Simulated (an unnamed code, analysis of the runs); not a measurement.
# Scatterers in a linear Hf chain, part 3 of 5

Which defect blocks the current most, and in which spin?

unnamed code; DFT PBE, plane waves, PAW; relaxation of a chain's period (the session's first sound run).

So far, absolute moment (μB): step 2 (relaxing the period) 0.169; step 3 (channels of the lead, other starting moments, k-mesh 1×1×31) 0.216.

### 5. The open system, 13 atoms, defect C set into the chain

This step: DFT PBE, plane waves, PAW; transmission of a junction in a chain (unnamed code).

The cell is now read as a scatterer between two semi-infinite leads, named by two sites one period apart. The scattering states in its self-consistent potential are matched to the leads' states at each energy. One point across is taken, as for a wire in vacuum.

File input.yaml:

```yaml
crystal:
  lattice:
    - [7.5, 0.0, 0.0]
    - [0.0, 7.5, 0.0]
    - [0.0, 0.0, 32.7169100335]
  atoms:
    - { symbol: Hf, position: [0.5, 0.5, 0.0], spin: 0.17 }
    - { symbol: Hf, position: [0.5, 0.5, 0.07947702], spin: 0.17 }
    - { symbol: Hf, position: [0.5, 0.5, 0.158954039], spin: 0.17 }
    - { symbol: Hf, position: [0.5, 0.5, 0.238431059], spin: 0.17 }
    - { symbol: Hf, position: [0.5, 0.5, 0.317612783], spin: 0.08 }
    - { symbol: Hf, position: [0.5, 0.5, 0.3974639048], spin: 0.1 }
    - { symbol: Hf, position: [0.5, 0.5, 0.478306579], spin: 0.07 }
    - { symbol: Hf, position: [0.5, 0.5, 0.5972102228] }
    - { symbol: Hf, position: [0.5, 0.5, 0.685341751], spin: -0.38 }
    - { symbol: Hf, position: [0.5, 0.5, 0.761568941], spin: 0.17 }
    - { symbol: Hf, position: [0.5, 0.5, 0.841045961], spin: 0.17 }
    - { symbol: Hf, position: [0.5, 0.5, 0.92052298], spin: 0.17 }
    - { symbol: C, position: [0.5, 0.5, 0.5382971322] }
magnetization:
  spin_polarized: true
kpoints:
  mp_grid: { grid: [1, 1, 4] }
scf:
  occupations: { method: fermi_dirac, width: 0.05 }
hamiltonian:
  xc: pbe
output:
  transmission:
    e_range: [-2, 2]
    de: 0.035
    kmesh: [1, 1]
    reduced_basis: true
    leads: [[11, 0]]
  dos: { projected: true, e_range: [-4, 3] }
  write_potential: true
  write_density: true
  volumetric_format: npy
  elf: true
```

Command:

```
$ dft run input.yaml --threads 4 --pin off --max-ram 8192MiB --backend cpu --events-out ev --progress --plain --runs-dir out
```

Numbers of over 12 decimals in the logs are rounded to 6 here.

Log:

```text
[...]
Crystal: 13 atoms, lattice volume = 1840.326 Å³
Basis set: ecut = 420 eV, 35973 PW (Γ)
Bands: 191, of which v1, the nominal top of the filled ones, is band 158 counted from 1 (157 counted from 0)
Symmetry: 8 space group operations
[...]
k-points: 3 of 4 (time reversal used)
[...]
Starting moments: Σ|m| = 1.82 μB on 11 of 13 sites
[...]
SCF iter   1: F=—  HF=-188862.103201 eV  |F-HF|=—  |Δ(HF+E_count)|=         —  Δρ=1.97e-2 (↑1.95e-2 ↓1.97e-2)  dr2=5.75e1  dr2_m=2.46e-2  M=0.226 μB ∫|m|=0.457 μB  β_m=0.30  ethr=3.10e-3  ⟨swp⟩=7.0  Hψ=4526  notcnv=0
[...]
SCF iter  40: F=-188855.923564 eV  HF=-188855.923564 eV  |F-HF|=2.42e-9  |Δ(HF+E_count)|=   4.80e-9  Δρ=1.48e-7 (↑1.48e-7 ↓1.39e-7)  dr2=2.77e-9  dr2_m=2.60e-10  M=1.510 μB ∫|m|=2.889 μB  ethr=1.00e-12  ⟨swp⟩=4.0  Hψ=3283  notcnv=0
SCF 1 converged in 40 iterations: F = -188855.923564 eV  dr2 = 2.77e-9
[...]
transmission: 84 of 504 steps passed
transmission: 126 of 504 steps passed
[...]
transmission: 504 of 504 steps passed
WARN: The output density's exchange-correlation potential varies sharply where the density is thin. Do not read a vacuum level from v_tot or v_xc, or from such a field of the output density. On a cell that repeats whose density bears no net charge and no dipole along the vacuum's axis use v_es (v_loc + v_h of the components); under efield.dipole_correction with no amplitude use v_es + v_field, which holds any externa [...]
SCF converged after 40 iterations
the last check of whether an eigenvalue changes by more than its tolerance under the output density was not made (no_room)
Magnetization: 1.5100 μB (158.7550 up, 157.2450 down)
Absolute magnetization: 2.9079 μB (∫|ρ↑−ρ↓|, with the PAW one-centre terms)
[...]
Per-site moments (μB) at R_I (Å): [(0.140698, 1.072600), (0.00509019, 1.072600), (0.091984, 1.072600), (0.00928643, 1.068615), (-0.017756, 1.068615), (-0.031001, 1.077649), (-0.017962, 0.809616), (0.000201788, 0.795075), (0.105145, 1.028741), (0.034347, 1.028741), (0.153827, 1.072600), (0.049102, 1.072600), (0.00206768, 0.795075)]
Free energy (F): -188855.923564 eV
[...]
Internal energy: -188855.704670 eV  (E = F + TS)
E sigma→0 (E₀):  -188855.814117 eV
Entropy (-TS):   -0.218894 eV (-16.838 meV/atom)
Fermi energy:    0.155996 eV
[...]
--- Band table (eV; the first three rows and the last of 6) ---
  k-point 0 ↑: bands = [... 154 lower, -0.2204, 0.0252, 0.0252, 0.0656, 0.1132, 0.2093, 0.2839, 0.2839, ... 29 higher]
  k-point 1 ↑: bands = [... 154 lower, -0.1588, -0.0553, -0.0553, 0.1136, 0.1165, 0.2075, 0.3259, 0.3380, ... 29 higher]
  k-point 2 ↑: bands = [... 154 lower, -0.1336, -0.1336, -0.0319, 0.1139, 0.1504, 0.2058, 0.2452, 0.3266, ... 29 higher]
  k-point 2 ↓: bands = [... 154 lower, -0.0977, -0.0977, 0.0185, 0.2607, 0.2706, 0.3209, 0.3575, 0.3677, ... 29 higher]
--- Transmission ---
  basis      : 497 plane waves across, 42 finite elements along
  points     : 1, standing for a mesh of 1 x 1
[...]
crystal 0  : Hf1, at the sites [11, 0], period 2.6002 Å, over 18.20 Å; its Hamiltonian steps by up to 90.9 meV: too much for a lead, lay more layers or, if its atoms are ordered, name the step of that order
[...]
filled         : 10.2 meV over the level at which it is neutral
    channels       : 5.000000e0 up, 4.000000e0 down
[...]
junction   : crystal 0 to crystal 0, 0.60 to 30.72 Å
    transmission   : 1.357402e0 up, 1.613525e0 down
    error estimate : 6.141050e-4 up, 4.019232e-4 down from the reduction of the transverse basis, at the most 8.188082e-3 at 1.115000 eV
    conductance    : 2.0506e14 S/m² at 300 K (2.0554e14 on every other energy)
    error estimate : 0.2 % from the energy spacing and 0.0 % from band edges of the leads and from resonances (wavevectors taken as independent; lower de), 0.0 % from the reduction of the transverse basis, 14.7 % from the steps of its leads' Hamiltonians or their offsets (lay more layers), 0.0 % from the distance to neutral
    resistance     : 3.1716e-3 Ω µm² beyond half of each lead's own
```

The job ended after 7.2 min (4 threads of Arm Neoverse V1, shared host; peak memory 5.8 GiB; 26 min of CPU time).

This step gave:

```
energy at zero smearing                                       : -188855.8141 eV
total moment                                                  : 1.510 μB
absolute moment                                               : 2.908 μB
transmission at the energy nearest the Fermi level, spin up   : 1.357
transmission at the energy nearest the Fermi level, spin down : 1.614
step of the lead's Hamiltonian                                : 90.9 meV
conductance of the junction                                   : 1.489 G₀
```

The transmission by energy, zero at the Fermi level:

| energy (eV) | spin up | spin down |
| --- | --- | --- |
| -2.00 | 0.960 | 0.965 |
| -1.90 | 0.936 | 0.980 |
| -1.79 | 0.893 | 0.993 |
| -1.69 | 0.836 | 0.999 |
| -1.58 | 0.773 | 0.984 |
| -1.48 | 0.714 | 0.913 |
| -1.37 | 0.806 | 0.774 |
| -1.23 | 0.900 | 0.943 |
| -1.12 | 0.832 | 0.814 |
| -1.02 | 0.770 | 0.803 |
| -0.92 | 0.855 | 1.03 |
| -0.81 | 1.01 | 1.25 |
| -0.70 | 1.12 | 1.18 |
| -0.60 | 1.18 | 1.09 |
| -0.49 | 1.18 | 1.09 |
| -0.39 | 1.17 | 1.21 |
| -0.28 | 1.18 | 1.46 |
| -0.18 | 1.22 | 1.71 |
| -0.07 | 1.29 | 1.71 |
| -0.01 | 1.36 | 1.61 |
| 0.07 | 1.46 | 1.52 |
| 0.17 | 1.67 | 1.45 |
| 0.28 | 1.94 | 1.47 |
| 0.38 | 2.17 | 1.54 |
| 0.48 | 2.28 | 1.67 |
| 0.59 | 2.33 | 1.92 |
| 0.69 | 2.44 | 2.29 |
| 0.80 | 2.67 | 2.54 |
| 0.91 | 2.95 | 2.58 |
| 0.97 | 3.05 | 2.61 |
| 1.01 | 2.97 | 2.60 |
| 1.11 | 1.56 | 1.89 |
| 1.22 | 0.961 | 1.08 |
| 1.36 | 0.780 | 0.921 |
| 1.47 | 0.609 | 0.814 |
| 1.57 | 0.490 | 0.712 |
| 1.68 | 0.544 | 0.499 |
| 1.78 | 0.590 | 0.614 |
| 1.89 | 0.631 | 0.641 |
| 1.99 | 0.666 | 0.661 |

The open channels of the lead by energy, zero at the Fermi level:

| energy (eV) | spin up | spin down |
| --- | --- | --- |
| -2.000 | 1 | 1 |
| -1.895 | 1 | 1 |
| -1.790 | 1 | 1 |
| -1.685 | 1 | 1 |
| -1.615 | 1 | 1 |
| -1.510 | 1 | 1 |
| -1.405 | 3 | 1 |
| -1.300 | 3 | 3 |
| -1.195 | 3 | 3 |
| -1.090 | 3 | 3 |
| -0.985 | 4 | 3 |
| -0.915 | 4 | 4 |
| -0.810 | 4 | 4 |
| -0.705 | 4 | 4 |
| -0.600 | 4 | 4 |
| -0.495 | 4 | 4 |
| -0.390 | 4 | 4 |
| -0.285 | 4 | 4 |
| -0.215 | 4 | 4 |
| -0.110 | 4 | 4 |
| -0.005 | 5 | 4 |
| 0.100 | 5 | 4 |
| 0.205 | 6 | 6 |
| 0.310 | 6 | 6 |
| 0.415 | 6 | 6 |
| 0.485 | 6 | 6 |
| 0.590 | 6 | 6 |
| 0.695 | 6 | 6 |
| 0.800 | 6 | 6 |
| 0.905 | 6 | 6 |
| 1.010 | 6 | 6 |
| 1.115 | 6 | 6 |
| 1.185 | 4 | 4 |
| 1.290 | 4 | 4 |
| 1.395 | 4 | 4 |
| 1.500 | 4 | 4 |
| 1.605 | 3 | 4 |
| 1.710 | 3 | 3 |
| 1.815 | 3 | 3 |
| 1.885 | 3 | 3 |

Projected DOS an atom over height of the atomic layer and energy from the Fermi level. Layers: Hf Hf Hf Hf Hf Hf Hf C Hf Hf Hf Hf Hf (hydrogen named only where alone); broadened by a Gaussian of 0.15 eV, since few k-points sample the long cell.

Values in states/eV, 22 rows by 13 columns, each cell a mean:
```
1.62 2.20 1.31 2.18 1.28 1.43 2.25 0.28 2.58 1.82 0.83 2.16 1.78
2.45 2.34 2.64 2.38 2.68 1.90 3.31 0.74 5.61 2.05 2.28 2.87 2.44
2.76 2.64 2.53 3.06 3.18 1.69 3.74 0.78 5.30 1.77 2.69 3.39 2.40
2.91 3.50 2.81 2.89 2.70 3.19 3.62 0.50 3.23 3.45 2.36 2.87 3.18
3.64 3.43 4.09 2.74 3.60 4.58 2.75 0.47 2.21 4.93 3.33 3.21 3.78
3.43 2.83 3.87 3.26 3.80 3.59 2.16 0.36 1.88 4.00 2.97 3.52 3.13
2.17 2.11 1.69 2.38 1.78 2.06 1.45 0.38 1.50 2.28 1.36 2.38 1.73
1.55 1.70 1.29 1.64 1.49 1.74 1.33 0.39 1.75 1.72 1.40 1.60 1.45
1.48 1.63 2.15 1.74 1.88 2.15 1.25 0.44 1.46 1.94 2.01 1.61 2.23
2.49 2.41 2.04 1.90 2.71 2.11 1.19 0.46 1.22 1.95 2.75 1.67 2.20
2.04 2.02 2.39 2.44 2.44 1.73 0.84 0.48 0.78 1.87 2.68 2.34 2.18
1.88 1.87 2.12 1.93 1.45 1.16 0.65 0.52 0.57 1.35 1.72 2.11 1.92
0.67 0.67 0.57 0.58 0.45 0.84 1.45 2.23 1.28 0.71 0.55 0.65 0.63
0.31 0.35 0.24 0.38 0.37 0.94 2.51 4.11 2.24 0.75 0.34 0.36 0.28
0.30 0.26 0.33 0.26 0.34 0.48 0.68 1.14 0.63 0.43 0.35 0.25 0.32
0.33 0.24 0.39 0.28 0.31 0.40 0.18 0.28 0.17 0.39 0.36 0.23 0.36
0.33 0.35 0.29 0.29 0.38 0.33 0.16 0.27 0.19 0.34 0.34 0.32 0.27
0.37 0.41 0.27 0.29 0.43 0.36 0.16 0.26 0.20 0.38 0.37 0.34 0.26
0.32 0.34 0.40 0.40 0.35 0.33 0.22 0.30 0.25 0.37 0.36 0.42 0.37
0.41 0.42 0.49 0.48 0.41 0.40 0.29 0.36 0.33 0.46 0.43 0.51 0.48
0.65 0.63 0.63 0.62 0.63 0.66 0.43 0.46 0.46 0.62 0.56 0.65 0.66
0.69 0.69 0.70 0.69 0.68 0.67 0.42 0.42 0.44 0.59 0.55 0.65 0.68
```
Columns: height of the atomic layer (Å) from 0 to 30.1 (not evenly spaced); rows upwards: energy from the Fermi level (eV) from -3.98 to 1.47.

Site moment by atom:

| atom | site moment (μB) |
| --- | --- |
| Hf1 | 0.141 |
| Hf2 | 0.005 |
| Hf3 | 0.092 |
| Hf4 | 0.009 |
| Hf5 | -0.018 |
| Hf6 | -0.031 |
| Hf7 | -0.018 |
| Hf8 | 0.000 |
| Hf9 | 0.105 |
| Hf10 | 0.034 |
| Hf11 | 0.154 |
| Hf12 | 0.049 |
| C13 | 0.002 |

Spin density in the ca plane at fractional y = 0.500, with atoms of Hf and C within 0.2 Å of it.

Ten even steps from '0' (-2.15 × 1e-2 e/Å³) to '9' (2.81 × 1e-2 e/Å³), each cell a mean:
```
44444444444444444444444444444444444444444444
44444444444444444444444444444444444444444444
44444444444444444444444444444444444444444444
44444444444444434444444444444444444444444444
33334444444443333344444444444444444444454444
33333445555543222344544444444454444455555555
22223456666543111135544444444455445567776555
11124445665343100025434444333454445679997545
22136313442035211133014444333443345689798544
54223222222344223686675444445667644688898655
43235212332045222454234444444554445688798654
11136435654144100024114444333443345689998544
21124456666543100135544444433455445568886555
32233455665543211235554444444455444556665555
33333445555443333344444444444444444445555545
44344444444444333344444444444444444444444444
44444444444444444444444444444444444444444444
44444444444444444444444444444444444444444444
44444444444444444444444444444444444444444444
44444444444444444444444444444444444444444444
```
Columns run along c (16.0 Å, from fractional 0.26 to 0.75 of the cell), rows up along a (7.5 Å). Atoms in or near the plane, at fractional coordinates: Hf at (0.32, 0.50), Hf at (0.40, 0.50), Hf at (0.48, 0.50), Hf at (0.60, 0.50), Hf at (0.69, 0.50), C at (0.54, 0.50).

Valence density in the ca plane at fractional y = 0.500, with atoms of Hf and C within 0.2 Å of it. It is the smooth field of the valence electrons, not physical close to the nuclei.

Ten steps, logarithmic in the rise over the least value, from '0' (0 e/Å³) to '9' (32 e/Å³), each cell a mean:
```
00000000000000000000000000000000000000000000
00000000000000000000000000000000000000000000
00000000000000000000000000000000000000000000
00000000000000000000000000000000000000000000
00000000000000000000000000000000000000000000
00000000000000000000000000000000000000000000
00001100000111000001100000000111000001110000
11124431112343211134421122112343110123432112
31257863124787411368752233324787411147864224
42369985225898521489963344435898521268985236
32268974225898521479863333335898521258985225
21135642113565311246532222223565311135653113
10112211111221110112210111111121100012211111
00000000000000000000000000000000000000000000
00000000000000000000000000000000000000000000
00000000000000000000000000000000000000000000
00000000000000000000000000000000000000000000
00000000000000000000000000000000000000000000
00000000000000000000000000000000000000000000
00000000000000000000000000000000000000000000
```
Columns run along c (16.0 Å, from fractional 0.26 to 0.75 of the cell), rows up along a (7.5 Å). Atoms in or near the plane, at fractional coordinates: Hf at (0.32, 0.50), Hf at (0.40, 0.50), Hf at (0.48, 0.50), Hf at (0.60, 0.50), Hf at (0.69, 0.50), C at (0.54, 0.50).

ELF in the ca plane at fractional y = 0.500, with atoms of Hf and C within 0.2 Å of it. It is the smooth field of the valence electrons, not physical close to the nuclei.

Values, 11 rows by 16 columns, each cell a mean:
```
0.05 0.06 0.05 0.03 0.03 0.04 0.08 0.07 0.01 0.00 0.06 0.15 0.04 0.03 0.05 0.05
0.23 0.18 0.19 0.18 0.06 0.26 0.42 0.20 0.05 0.05 0.15 0.39 0.24 0.08 0.19 0.30
0.52 0.28 0.34 0.49 0.10 0.54 0.56 0.19 0.21 0.25 0.18 0.44 0.52 0.17 0.35 0.57
0.49 0.20 0.26 0.51 0.12 0.48 0.32 0.13 0.46 0.59 0.17 0.21 0.50 0.19 0.29 0.49
0.34 0.59 0.52 0.39 0.69 0.38 0.45 0.62 0.61 0.71 0.50 0.59 0.27 0.58 0.55 0.39
0.34 0.73 0.65 0.36 0.82 0.38 0.61 0.76 0.58 0.51 0.64 0.76 0.23 0.69 0.66 0.41
0.36 0.45 0.41 0.41 0.52 0.38 0.36 0.46 0.59 0.73 0.38 0.43 0.32 0.45 0.44 0.39
0.54 0.21 0.29 0.54 0.09 0.53 0.40 0.12 0.39 0.50 0.16 0.25 0.55 0.18 0.31 0.55
0.46 0.27 0.31 0.41 0.09 0.48 0.57 0.22 0.15 0.17 0.18 0.47 0.45 0.15 0.33 0.52
0.15 0.14 0.14 0.11 0.04 0.17 0.31 0.17 0.03 0.03 0.13 0.33 0.16 0.06 0.13 0.20
0.03 0.05 0.04 0.02 0.02 0.02 0.04 0.04 0.00 0.00 0.04 0.10 0.03 0.03 0.03 0.03
```
Columns run along c (16.0 Å, from fractional 0.26 to 0.75 of the cell), rows up along a (7.5 Å). Atoms in or near the plane, at fractional coordinates: Hf at (0.32, 0.50), Hf at (0.40, 0.50), Hf at (0.48, 0.50), Hf at (0.60, 0.50), Hf at (0.69, 0.50), C at (0.54, 0.50).

By hand: the program gives 2.0506 × 10^14 S/m² over the cell's cross-section of 56.25 Å² = 5.625 × 10^-19 m², so one cell conducts 1.153 × 10^-4 S. Divided by G0 = 2e²/h = 7.748 × 10^-5 S this is 1.49 G0, a resistance of 8.67 kΩ.

The conductance is 1.49 G₀, with 5 spin-up and 4 spin-down channels open in the lead. The lead's Hamiltonian steps by 90.9 meV, which the program calls too much for a lead. The largest term of the program's error estimate is 15 %.

### 6. Landauer integrals, 13 atoms

This step: Landauer integrals over the computed T(E), interpolated linearly between its energies (analysis of the runs above).

Conductance and thermopower are moments of T(E) over the thermal window; sliding the window along E stands for a gate that leaves T(E) rigid.

This step gave:

* conductance at 300 K, interpolated from T(E): 1.489 G₀
* thermopower at 300 K: -0.03655 μV/K
* Lorenz number over L0: 1.005
* spin polarisation of the transmission: -8.170 %

T(E) held rigid; rough near sharp steps of T(E). Conductance at 300 K against shift of the leads' level:

| shift of the leads' level (eV) | conductance at 300 K (G₀) |
| --- | --- |
| -1.65 | 0.904 |
| -1.55 | 0.860 |
| -1.40 | 0.798 |
| -1.30 | 0.868 |
| -1.20 | 0.885 |
| -1.10 | 0.810 |
| -0.95 | 0.877 |
| -0.85 | 1.06 |
| -0.75 | 1.15 |
| -0.65 | 1.14 |
| -0.50 | 1.14 |
| -0.40 | 1.19 |
| -0.30 | 1.30 |
| -0.15 | 1.47 |
| -0.05 | 1.49 |
| 0.05 | 1.49 |
| 0.15 | 1.55 |
| 0.30 | 1.74 |
| 0.40 | 1.88 |
| 0.50 | 1.99 |
| 0.65 | 2.26 |
| 0.75 | 2.49 |
| 0.85 | 2.68 |
| 0.95 | 2.78 |
| 1.10 | 1.91 |
| 1.20 | 1.11 |
| 1.30 | 0.922 |
| 1.40 | 0.799 |
| 1.55 | 0.613 |
| 1.65 | 0.564 |

T(E) held rigid; rough near sharp steps of T(E). Thermopower at 300 K against shift of the leads' level:

| shift of the leads' level (eV) | thermopower at 300 K (μV/K) |
| --- | --- |
| -1.65 | 2.90 |
| -1.55 | 4.54 |
| -1.40 | -1.40 |
| -1.30 | -7.00 |
| -1.20 | 4.46 |
| -1.10 | 4.62 |
| -0.95 | -13.5 |
| -0.85 | -10.1 |
| -0.75 | -1.78 |
| -0.65 | 0.875 |
| -0.50 | -1.56 |
| -0.40 | -5.08 |
| -0.30 | -7.36 |
| -0.15 | -2.98 |
| -0.05 | 0.125 |
| 0.05 | -1.13 |
| 0.15 | -4.39 |
| 0.30 | -5.92 |
| 0.40 | -4.74 |
| 0.50 | -4.76 |
| 0.65 | -7.26 |
| 0.75 | -6.36 |
| 0.85 | -4.12 |
| 0.95 | 1.10 |
| 1.10 | 39.8 |
| 1.20 | 25.3 |
| 1.30 | 10.6 |
| 1.40 | 12.0 |
| 1.55 | 8.30 |
| 1.65 | 3.64 |

The two levels move by half the bias each and T(E) is held rigid. Current from the zero-bias T(E) against bias:

| bias (V) | current from the zero-bias T(E) (μA) |
| --- | --- |
| 0.000 | 0 |
| 0.100 | 11.5 |
| 0.200 | 23.1 |
| 0.300 | 34.8 |
| 0.400 | 46.6 |
| 0.500 | 58.3 |
| 0.600 | 70.1 |
| 0.700 | 81.9 |
| 0.800 | 93.8 |
| 0.900 | 106 |
| 1.000 | 118 |
| 1.100 | 130 |
| 1.200 | 143 |
| 1.300 | 156 |
| 1.400 | 169 |
| 1.500 | 183 |
| 1.600 | 197 |
| 1.700 | 212 |
| 1.800 | 226 |
| 1.900 | 240 |
| 2.000 | 254 |

By hand, Mott's formula: S = −(π²k²T/3e) d ln T/dE, and π²k²T/3e = 7.33 μV/K × eV at 300 K. The computed T is 3.00 at -0.075 eV and 2.98 at +0.065 eV (both spins added), so d ln T/dE ≈ -0.0474 per eV and S ≈ 0.348 μV/K, against -0.0365 from the integrals.

The thermopower is -0.0365 μV/K. The Lorenz ratio is 1.01, where the Wiedemann-Franz law gives 1. Moving the level by up to 0.1 eV either way gives -2.7 to 0.12 μV/K.

(Continued in part 4 of 5.)

[Logs are printed without paths, hosts, clocks, repeated set-up lines and the standing remarks that a program may print on its own settings, such as how far it seeks lower states.]

[Hosts, paths, dates, database ids (printed as entryN), source tags and the programs' standing remarks are cut or masked in the printed files.]
